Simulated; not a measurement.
# Simulated STM of Cr(100)-p(2x2)-C, hollow site

Wanted: filled- and empty-state images of Cr(100)-p(2x2)-C, hollow site.

Method: plane-wave DFT, PBE-D3(BJ), built-in PAW, in the first sound run; inputs show where later runs differ.

Report form: the programs' logs are mostly left out.

## 1. The structure

The cell holds 21 atoms: 20 Cr and 1 C. Cell: a = 5.760 Å, b = 5.760 Å, c = 23.573 Å, α = 90.0°, β = 90.0°, γ = 90.0°. Vacuum lies along c.

## 2. Relaxing the slab

The structure is relaxed first, because levels and dipoles at a surface follow the positions of the outer atoms.

Contents of input.yaml:

```yaml
crystal:
  lattice:
    - [5.76, 0.0, 0.0]
    - [0.0, 5.76, 0.0]
    - [0.0, 0.0, 23.5725269226]
  atoms:
    - { symbol: Cr, position: [0.0, 0.0, 0.3605892583], spin: 2.0 }
    - { symbol: Cr, position: [0.0, 0.5, 0.3605892583], spin: 2.0 }
    - { symbol: Cr, position: [0.5, 0.0, 0.3605892583], spin: 2.0 }
    - { symbol: Cr, position: [0.5, 0.5, 0.3605892583], spin: 2.0 }
    - { symbol: Cr, position: [0.25, 0.25, 0.4216773209], spin: -2.0 }
    - { symbol: Cr, position: [0.25, 0.75, 0.4216773209], spin: -2.0 }
    - { symbol: Cr, position: [0.75, 0.25, 0.4216773209], spin: -2.0 }
    - { symbol: Cr, position: [0.75, 0.75, 0.4216773209], spin: -2.0 }
    - { symbol: Cr, position: [0.0, 0.0, 0.4827653835], spin: 2.0 }
    - { symbol: Cr, position: [0.0, 0.5, 0.4827653835], spin: 2.0 }
    - { symbol: Cr, position: [0.5, 0.0, 0.4827653835], spin: 2.0 }
    - { symbol: Cr, position: [0.5, 0.5, 0.4827653835], spin: 2.0 }
    - { symbol: Cr, position: [0.25, 0.25, 0.5438534461], spin: -2.0 }
    - { symbol: Cr, position: [0.25, 0.75, 0.5438534461], spin: -2.0 }
    - { symbol: Cr, position: [0.75, 0.25, 0.5438534461], spin: -2.0 }
    - { symbol: Cr, position: [0.75, 0.75, 0.5438534461], spin: -2.0 }
    - { symbol: Cr, position: [0.0, 0.0, 0.6049415087], spin: 2.0 }
    - { symbol: Cr, position: [0.0, 0.5, 0.6049415087], spin: 2.0 }
    - { symbol: Cr, position: [0.5, 0.0, 0.6049415087], spin: 2.0 }
    - { symbol: Cr, position: [0.5, 0.5, 0.6049415087], spin: 2.0 }
    - { symbol: C, position: [0.25, 0.25, 0.6394107417] }
magnetization:
  spin_polarized: true
kpoints:
  mp_grid: { grid: [5, 5, 1] }
hamiltonian:
  xc: pbe
  dispersion: d3bj
scf:
  occupations: { method: fermi_dirac, width: 0.1 }
  convergence: { dr2_threshold: 1.0e-08 }
efield:
  axis: 3
  dipole_correction: true
  ramp_position: 0.97
  ramp_width: 0.06
relax:
  f_tol: 0.015
  max_steps: 90
  constraints: [{ sites: [0, 1, 2, 3, 4, 5, 6, 7] }]
output:
  write_potential: true
  write_density: true
  volumetric_format: npy
```

On the command line:

```console
> dft run input.yaml --threads 4 --pin off --max-ram 12288MiB --backend cpu --events-out ev --progress --plain --runs-dir out
```

Wall time 9 min (4 threads of Arm Neoverse V1, shared host); peak memory 3.5 GiB; 34 min of CPU time.

Step by step:

```
step  energy less that of the first step (eV)  largest force component (eV/Å)
   1                                   0.0000                          2.6987
   2                                  -0.5697                          1.2996
   3                                  -0.6837                          0.2652
   4                                  -0.6864                          0.0254
   5                                  -0.6865                          0.0048
```

Forces are held to the 8 operations that the run works with; a distortion that breaks them can't arise in this run.

The atoms that moved most (Å):

```
atom      dx      dy      dz  length
 C21   0.000   0.000  -0.342   0.342
Cr13   0.000   0.000  -0.147   0.147
Cr17   0.054   0.054  -0.068   0.103
Cr19  -0.054   0.054  -0.068   0.103
Cr18   0.054  -0.054  -0.068   0.103
Cr20  -0.054  -0.054  -0.068   0.103
Cr12   0.011   0.011  -0.017   0.023
Cr10  -0.011   0.011  -0.017   0.023
```

Numbers from this step:

```
energy at zero smearing        : -67800.4979 eV
total moment                   : 13.69 μB
work function, upper face      : 4.184 eV
work function, lower face      : 3.701 eV
dipole along the normal        : -0.08850 e·Å
step between the vacuum levels : 0.4826 eV
```

Site moment by atom:

```
atom  site moment (μB)
 Cr1              2.59
 Cr2              2.59
 Cr3              2.59
 Cr4              2.59
 Cr5             -1.50
 Cr6             -1.47
 Cr7             -1.47
 Cr8             -1.46
 Cr9              1.14
Cr10              1.14
Cr11              1.14
Cr12              1.14
Cr13             -0.98
Cr14             -1.33
Cr15             -1.33
Cr16             -1.33
Cr17              1.72
Cr18              1.72
Cr19              1.72
Cr20              1.72
 C21             -0.18
```

The relaxation took 5 steps and lowered the energy by 0.69 eV; the largest force on the free atoms ends at 0.0048 eV/Å.

The work function of the upper face is 4.18 eV.

## 3. Images and spectra

This step: plane-wave DFT, PBE-D3(BJ), built-in PAW; Tersoff-Hamann images.

In the Tersoff-Hamann model the current follows the density of the states between the Fermi level and the bias, at the tip's place. That density is a faint tail, so the mesh is dense, empty bands are added and converged tightly, and narrow windows give the spectrum.

Contents of input.yaml:

```yaml
crystal:
  lattice:
    - [5.76, 0.0, 0.0]
    - [0.0, 5.76, 0.0]
    - [0.0, 0.0, 23.5725269226]
  atoms:
    - { symbol: Cr, position: [0.0, 0.0, 0.3605892583], spin: 2.0 }
    - { symbol: Cr, position: [0.0, 0.5, 0.3605892583], spin: 2.0 }
    - { symbol: Cr, position: [0.5, 0.0, 0.3605892583], spin: 2.0 }
    - { symbol: Cr, position: [0.5, 0.5, 0.3605892583], spin: 2.0 }
    - { symbol: Cr, position: [0.25, 0.25, 0.4216773209], spin: -2.0 }
    - { symbol: Cr, position: [0.25, 0.75, 0.4216773209], spin: -2.0 }
    - { symbol: Cr, position: [0.75, 0.25, 0.4216773209], spin: -2.0 }
    - { symbol: Cr, position: [0.75, 0.75, 0.4216773209], spin: -2.0 }
    - { symbol: Cr, position: [-0.001830051, -0.001830051, 0.4820434455], spin: 2.0 }
    - { symbol: Cr, position: [-0.001830051, 0.501830051, 0.4820434455], spin: 2.0 }
    - { symbol: Cr, position: [0.501830051, -0.001830051, 0.4820434455], spin: 2.0 }
    - { symbol: Cr, position: [0.501830051, 0.501830051, 0.4820434455], spin: 2.0 }
    - { symbol: Cr, position: [0.25, 0.25, 0.5376326731], spin: -2.0 }
    - { symbol: Cr, position: [0.25, 0.75, 0.5444278831], spin: -2.0 }
    - { symbol: Cr, position: [0.75, 0.25, 0.5444278831], spin: -2.0 }
    - { symbol: Cr, position: [0.75, 0.75, 0.5443334519], spin: -2.0 }
    - { symbol: Cr, position: [0.009451708, 0.009451708, 0.6020652151], spin: 2.0 }
    - { symbol: Cr, position: [0.009451708, 0.490548292, 0.6020652151], spin: 2.0 }
    - { symbol: Cr, position: [0.490548292, 0.009451708, 0.6020652151], spin: 2.0 }
    - { symbol: Cr, position: [0.490548292, 0.490548292, 0.6020652151], spin: 2.0 }
    - { symbol: C, position: [0.25, 0.25, 0.6248998558] }
magnetization:
  spin_polarized: true
kpoints:
  mp_grid: { grid: [10, 10, 1] }
hamiltonian:
  xc: pbe
  dispersion: d3bj
scf:
  occupations: { method: fermi_dirac, width: 0.05 }
  convergence: { dr2_threshold: 1.0e-09 }
  n_extra_bands: 39
efield:
  axis: 3
  dipole_correction: true
  ramp_position: 0.97
  ramp_width: 0.06
output:
  band_densities:
    - { e_range: [-0.05, 0] }
    - { e_range: [-0.4, 0] }
    - { e_range: [-1.2, 0] }
    - { e_range: [0, 0.05] }
    - { e_range: [0, 0.4] }
    - { e_range: [0, 1.2] }
    - { e_range: [-2.0, -1.8] }
    - { e_range: [-1.8, -1.6] }
    - { e_range: [-1.6, -1.4] }
    - { e_range: [-1.4, -1.2] }
    - { e_range: [-1.2, -1.0] }
    - { e_range: [-1.0, -0.8] }
    - { e_range: [-0.8, -0.6] }
    - { e_range: [-0.6, -0.4] }
    - { e_range: [-0.4, -0.2] }
    - { e_range: [-0.2, 0.0] }
    - { e_range: [0.0, 0.2] }
    - { e_range: [0.2, 0.4] }
    - { e_range: [0.4, 0.6] }
    - { e_range: [0.6, 0.8] }
    - { e_range: [0.8, 1.0] }
    - { e_range: [1.0, 1.2] }
    - { e_range: [1.2, 1.4] }
    - { e_range: [1.4, 1.6] }
    - { e_range: [1.6, 1.8] }
    - { e_range: [1.8, 2.0] }
  band_residual_tolerance: 0.0001
  dos: { projected: true, e_range: [-5, 4] }
  write_potential: true
  write_density: true
  volumetric_format: npy
```

Wall time 16 min (4 threads); peak memory 7 GiB; 64 min of CPU time.

Numbers from this step:

```
energy at zero smearing        : -67800.5155 eV
total moment                   : 13.71 μB
work function, upper face      : 4.174 eV
work function, lower face      : 3.676 eV
dipole along the normal        : -0.09127 e·Å
decay constant at -0.05 V      : 1.085 Å⁻¹
decay constant at -0.4 V       : 1.088 Å⁻¹
decay constant at -1.2 V       : 1.129 Å⁻¹
decay constant at +0.05 V      : 1.121 Å⁻¹
decay constant at +0.4 V       : 1.071 Å⁻¹
decay constant at +1.2 V       : 1.035 Å⁻¹
step between the vacuum levels : 0.4978 eV
```

Tip height over the top atom over a1 and a2. Constant current at the density 5.792e-06 e/Å^3, sample bias +0.05 V.

Values in Å, 12 rows by 16 columns, each cell a mean:
```
3.06 3.04 3.02 3.00 2.99 3.00 3.02 3.05 3.06 3.06 3.06 3.05 3.05 3.05 3.06 3.06
3.06 3.05 3.03 3.02 3.01 3.02 3.03 3.05 3.06 3.06 3.05 3.04 3.03 3.04 3.05 3.06
3.05 3.04 3.03 3.02 3.01 3.02 3.03 3.05 3.05 3.05 3.04 3.02 3.02 3.03 3.04 3.05
3.05 3.05 3.03 3.02 3.01 3.02 3.03 3.05 3.06 3.05 3.04 3.03 3.03 3.03 3.04 3.05
3.06 3.05 3.03 3.01 3.00 3.01 3.03 3.05 3.06 3.06 3.05 3.04 3.04 3.05 3.06 3.06
3.05 3.03 3.00 2.97 2.96 2.98 3.00 3.03 3.06 3.06 3.06 3.05 3.05 3.06 3.06 3.06
3.02 2.98 2.93 2.88 2.86 2.88 2.93 2.98 3.03 3.04 3.05 3.05 3.04 3.05 3.05 3.04
2.97 2.91 2.83 2.74 2.71 2.76 2.84 2.92 2.98 3.01 3.02 3.03 3.03 3.03 3.02 3.01
2.94 2.86 2.75 2.63 2.57 2.65 2.77 2.88 2.96 2.99 3.01 3.01 3.01 3.01 3.01 2.99
2.95 2.88 2.79 2.69 2.64 2.71 2.81 2.90 2.97 3.00 3.02 3.02 3.02 3.02 3.02 3.00
3.00 2.95 2.89 2.83 2.81 2.84 2.90 2.96 3.01 3.03 3.04 3.04 3.04 3.04 3.04 3.03
3.04 3.01 2.97 2.94 2.92 2.94 2.98 3.02 3.05 3.06 3.06 3.05 3.05 3.05 3.06 3.06
```
Columns: a1 from 0 to 0.95; rows upwards: a2 from 0 to 0.95.

Tip height over the top atom over a1 and a2. Constant current at the density 3.551e-04 e/Å^3, sample bias +1.2 V, tip polarisation 0.4 along the up spin.

Ten even steps from '0' (2.48 Å) to '9' (3.10 Å):
```
99887778899999999999
99887778899999999999
99988888999999999999
99988888999999999999
99988888999999999999
99988888999999999999
99988888999999999999
99887778899999999999
99887778899999999999
98876667889999999999
88765556788999999999
87654445678889999988
76542224567888888888
65421012456778888877
65420002456778888877
65421012456778888877
76542224567888888888
87654445678889999988
88765556788999999999
98876667889999999999
```
Columns: a1 from 0 to 0.95; rows upwards: a2 from 0 to 0.95.

Tip height over the top atom over a1 and a2. Constant current at the density 8.752e-06 e/Å^3, sample bias -0.05 V.

Values in Å, 12 rows by 16 columns, each cell a mean:
```
3.01 3.01 3.02 3.02 3.01 3.02 3.02 3.01 3.00 2.99 2.96 2.95 2.94 2.95 2.97 2.99
2.98 2.99 3.00 2.99 2.99 2.99 3.00 2.99 2.98 2.96 2.93 2.91 2.90 2.92 2.94 2.96
2.97 2.98 2.98 2.98 2.98 2.98 2.98 2.98 2.97 2.94 2.91 2.89 2.88 2.89 2.92 2.95
2.98 2.99 2.99 2.99 2.98 2.99 2.99 2.99 2.97 2.95 2.92 2.90 2.89 2.90 2.93 2.95
3.00 3.01 3.01 3.01 3.01 3.01 3.01 3.01 2.99 2.97 2.95 2.93 2.93 2.94 2.96 2.98
3.02 3.03 3.03 3.03 3.03 3.03 3.03 3.03 3.02 3.00 2.98 2.97 2.96 2.97 2.98 3.00
3.03 3.04 3.05 3.05 3.05 3.05 3.05 3.04 3.03 3.01 3.00 2.99 2.98 2.99 3.00 3.02
3.04 3.05 3.05 3.05 3.05 3.05 3.05 3.04 3.03 3.02 3.00 2.99 2.98 2.99 3.00 3.02
3.04 3.05 3.05 3.05 3.05 3.05 3.05 3.04 3.03 3.01 3.00 2.98 2.98 2.98 3.00 3.02
3.04 3.05 3.05 3.05 3.05 3.05 3.05 3.04 3.03 3.02 3.00 2.98 2.98 2.99 3.00 3.02
3.04 3.04 3.05 3.05 3.05 3.05 3.05 3.04 3.03 3.02 3.00 2.99 2.98 2.99 3.00 3.02
3.03 3.04 3.04 3.04 3.04 3.04 3.04 3.03 3.02 3.01 2.99 2.98 2.97 2.98 2.99 3.01
```
Columns: a1 from 0 to 0.95; rows upwards: a2 from 0 to 0.95.

Tip height over the top atom over a1 and a2. Constant current at the density 3.475e-07 e/Å^3, sample bias -0.05 V.

Values in Å, 12 rows by 16 columns, each cell a mean:
```
4.49 4.50 4.52 4.52 4.53 4.52 4.51 4.50 4.48 4.46 4.44 4.43 4.43 4.43 4.45 4.47
4.47 4.49 4.50 4.51 4.51 4.51 4.50 4.48 4.46 4.44 4.42 4.41 4.40 4.41 4.42 4.44
4.46 4.48 4.49 4.50 4.50 4.50 4.49 4.47 4.45 4.43 4.41 4.39 4.38 4.39 4.41 4.43
4.46 4.48 4.49 4.50 4.50 4.50 4.49 4.48 4.45 4.43 4.41 4.40 4.39 4.40 4.42 4.44
4.48 4.50 4.51 4.52 4.52 4.52 4.51 4.49 4.47 4.45 4.43 4.42 4.42 4.42 4.44 4.46
4.50 4.52 4.53 4.54 4.54 4.54 4.53 4.51 4.50 4.48 4.46 4.45 4.45 4.45 4.46 4.48
4.52 4.54 4.55 4.56 4.56 4.56 4.55 4.54 4.52 4.50 4.49 4.48 4.47 4.48 4.49 4.51
4.54 4.55 4.56 4.57 4.57 4.57 4.56 4.55 4.53 4.52 4.50 4.49 4.49 4.50 4.51 4.52
4.55 4.56 4.57 4.57 4.58 4.57 4.57 4.56 4.54 4.53 4.51 4.50 4.50 4.50 4.51 4.53
4.54 4.56 4.57 4.57 4.57 4.57 4.56 4.55 4.54 4.52 4.51 4.50 4.49 4.50 4.51 4.53
4.53 4.54 4.56 4.56 4.56 4.56 4.55 4.54 4.53 4.51 4.50 4.49 4.48 4.49 4.50 4.51
4.51 4.53 4.54 4.55 4.55 4.55 4.54 4.53 4.51 4.49 4.48 4.46 4.46 4.47 4.48 4.49
```
Columns: a1 from 0 to 0.95; rows upwards: a2 from 0 to 0.95.

Density over a1 and a2. Constant height 4.5 Å over the top atom, sample bias +0.4 V, tip polarisation 0.4 along the up spin.

Values in units of 1e-6 e/Å³, 12 rows by 16 columns, each cell a mean:
```
4.4 4.2 4.0 3.8 3.8 3.9 4.0 4.2 4.4 4.5 4.6 4.7 4.7 4.7 4.6 4.5
4.5 4.4 4.3 4.2 4.1 4.2 4.3 4.4 4.6 4.6 4.7 4.7 4.7 4.7 4.7 4.6
4.6 4.5 4.4 4.3 4.3 4.3 4.4 4.5 4.6 4.7 4.7 4.7 4.6 4.7 4.7 4.7
4.6 4.5 4.3 4.2 4.2 4.3 4.4 4.5 4.6 4.7 4.7 4.7 4.7 4.7 4.7 4.7
4.4 4.3 4.1 4.0 3.9 4.0 4.1 4.3 4.5 4.6 4.6 4.7 4.7 4.7 4.6 4.6
4.2 3.9 3.7 3.5 3.5 3.6 3.7 4.0 4.3 4.4 4.6 4.6 4.6 4.6 4.5 4.4
3.8 3.4 3.1 2.9 2.8 2.9 3.2 3.5 3.9 4.2 4.4 4.5 4.5 4.5 4.3 4.1
3.5 3.0 2.7 2.4 2.3 2.4 2.7 3.1 3.6 3.9 4.2 4.3 4.4 4.3 4.1 3.9
3.3 2.8 2.4 2.1 2.0 2.2 2.5 2.9 3.4 3.8 4.1 4.2 4.3 4.2 4.0 3.7
3.4 2.9 2.5 2.2 2.1 2.3 2.6 3.0 3.5 3.9 4.1 4.3 4.3 4.3 4.1 3.8
3.7 3.3 2.9 2.7 2.6 2.7 3.0 3.3 3.8 4.1 4.3 4.4 4.5 4.4 4.3 4.0
4.0 3.7 3.5 3.3 3.2 3.3 3.5 3.8 4.1 4.3 4.5 4.6 4.6 4.6 4.5 4.3
```
Columns: a1 from 0 to 0.95; rows upwards: a2 from 0 to 0.95.

Local density of states 4 A over the top atom against energy, zero at the Fermi level; values in e/(Å³ eV):

```
energy (eV)  mean over the cell  over C (atom 21)  over Cr (atom 17)
      -1.90              3.0e-6            2.9e-6             2.8e-6
      -1.70              3.5e-6            3.1e-6             3.4e-6
      -1.50              7.6e-6            6.0e-6             7.5e-6
      -1.30              5.4e-6            5.5e-6             5.3e-6
      -1.10              4.2e-6            3.4e-6             4.0e-6
      -0.90              8.4e-6            6.6e-6             8.1e-6
      -0.70              8.7e-6            1.0e-5             8.6e-6
      -0.50              7.6e-6            7.7e-6             7.4e-6
      -0.30              1.9e-5            2.6e-5             1.9e-5
      -0.10              2.0e-5            2.0e-5             2.0e-5
      -0.03              2.1e-5            2.4e-5             2.1e-5
       0.03              1.3e-5            6.7e-6             1.3e-5
       0.10              2.1e-5            1.1e-5             2.2e-5
       0.30              3.7e-5            1.9e-5             3.9e-5
       0.50              4.6e-5            1.3e-5             4.8e-5
       0.70              7.6e-5            4.2e-5             7.8e-5
       0.90              3.8e-5            2.5e-5             4.0e-5
       1.10              3.8e-5            3.8e-5             3.9e-5
       1.30              3.8e-5            3.6e-5             3.9e-5
       1.50              5.2e-5            5.3e-5             5.5e-5
       1.70              4.3e-5            3.9e-5             4.6e-5
```

The spin polarisation of the vacuum states at 4 A by energy, zero at the Fermi level:

```
energy (eV)  mean over the cell  over C (atom 21)  over Cr (atom 17)
      -1.90               0.198            -0.420              0.203
      -1.70               0.748             0.491              0.778
      -1.50               0.868             0.675              0.879
      -1.30               0.434             0.391              0.450
      -1.10               0.282             0.307              0.305
      -0.90               0.354             0.531              0.383
      -0.70               0.609             0.796              0.622
      -0.50               0.667             0.805              0.682
      -0.30               0.905             0.943              0.914
      -0.10               0.645             0.714              0.658
      -0.03               0.704             0.732              0.708
       0.03               0.890             0.988              0.903
       0.10               0.198            -0.155              0.236
       0.30             -0.0433            -0.371             0.0175
       0.50             -0.0725            -0.821            -0.0156
       0.70              -0.625            -0.878             -0.592
       0.90              -0.574            -0.792             -0.542
       1.10              -0.694            -0.818             -0.686
       1.30              -0.736            -0.620             -0.738
       1.50              -0.597            -0.526             -0.603
       1.70              -0.645            -0.257             -0.682
```

States from 0 to 0.05 eV. Table of planar mean of the window's density by height over the top atom:

```
height over the top atom (Å)  planar mean of the window's density (e/Å³)
                        1.50                                      1.3e-4
                        1.75                                      8.0e-5
                        2.00                                      4.8e-5
                        2.25                                      2.9e-5
                        2.50                                      1.7e-5
                        2.75                                      9.9e-6
                        3.00                                      5.8e-6
                        3.25                                      3.4e-6
                        3.50                                      1.9e-6
                        3.75                                      1.1e-6
                        4.00                                      6.4e-7
                        4.25                                      3.6e-7
                        4.50                                      2.1e-7
                        4.75                                      1.2e-7
                        5.00                                      6.5e-8
                        5.25                                      3.7e-8
                        5.50                                      2.1e-8
                        5.75                                      1.2e-8
                        6.00                                      6.6e-9
                        6.25                                      3.7e-9
                        6.50                                      2.1e-9
                        6.75                                      1.2e-9
                        7.00                                     7.1e-10
```

Projected DOS per atom over height of the atomic layer and energy from the Fermi level. Layers: Cr4 Cr4 Cr4 Cr4 Cr4 C from below.

Ten even steps from '0' (0.13 states/eV) to '9' (3.56 states/eV), each cell a mean:
```
465650
689750
567650
311240
311130
210010
201020
321230
633350
643440
444441
544441
455640
343441
342322
243220
223200
123211
022213
001115
000003
000000
```
Columns: height of the atomic layer (Å) from 8.5 to 14.7 (not evenly spaced); rows upwards: energy from the Fermi level (eV) from -4.97 to 1.68.

Site moment by atom:

```
atom  site moment (μB)
 Cr1              2.58
 Cr2              2.58
 Cr3              2.58
 Cr4              2.58
 Cr5             -1.51
 Cr6             -1.48
 Cr7             -1.48
 Cr8             -1.47
 Cr9              1.16
Cr10              1.16
Cr11              1.16
Cr12              1.16
Cr13             -1.00
Cr14             -1.34
Cr15             -1.34
Cr16             -1.34
Cr17              1.74
Cr18              1.74
Cr19              1.74
Cr20              1.74
 C21             -0.18
```

Spin density in the ca plane at fractional y = 0.250, with atoms of Cr and C within 0.2 Å of it.

Ten even steps from '0' (-1.8 e/Å³) to '9' (0.1 e/Å³), each cell a mean:
```
99999999999999999999999999999999999999999999
99999999988999999889999999999999999999999999
99999999754799997557999999999999999999999999
99999999610699997116999999999999999999999999
99999999754799998557999999999999999999999999
99999999988999999889999999999999999999999999
99999999999999999999999999999999999999999999
99999999999999999999999999999999999999999999
99999999999999999999999999999999999999999999
99999999877899998789999999999999999999999999
99999999721699996258999899999999999999999999
99999999721699996258999899999999999999999999
99999999877899998789999999999999999999999999
99999999999999999999999999999999999999999999
99999999999999999999999999999999999999999999
```
Columns run along c (16.0 Å, from fractional 0.27 to 0.95 of the cell), rows up along a (5.8 Å). Atoms in or near the plane, at fractional coordinates: Cr at (0.42, 0.25), Cr at (0.42, 0.75), Cr at (0.54, 0.25), Cr at (0.54, 0.75), C at (0.62, 0.25).

[end of part 1 of 2]

[Logs are printed without paths, hosts, clocks, repeated set-up lines and the standing remarks that a program may print on its own settings, such as how far it seeks lower states.]

[Hosts, paths, dates, database ids (printed as entryN), source tags and the programs' standing remarks are cut or masked in the printed files.]
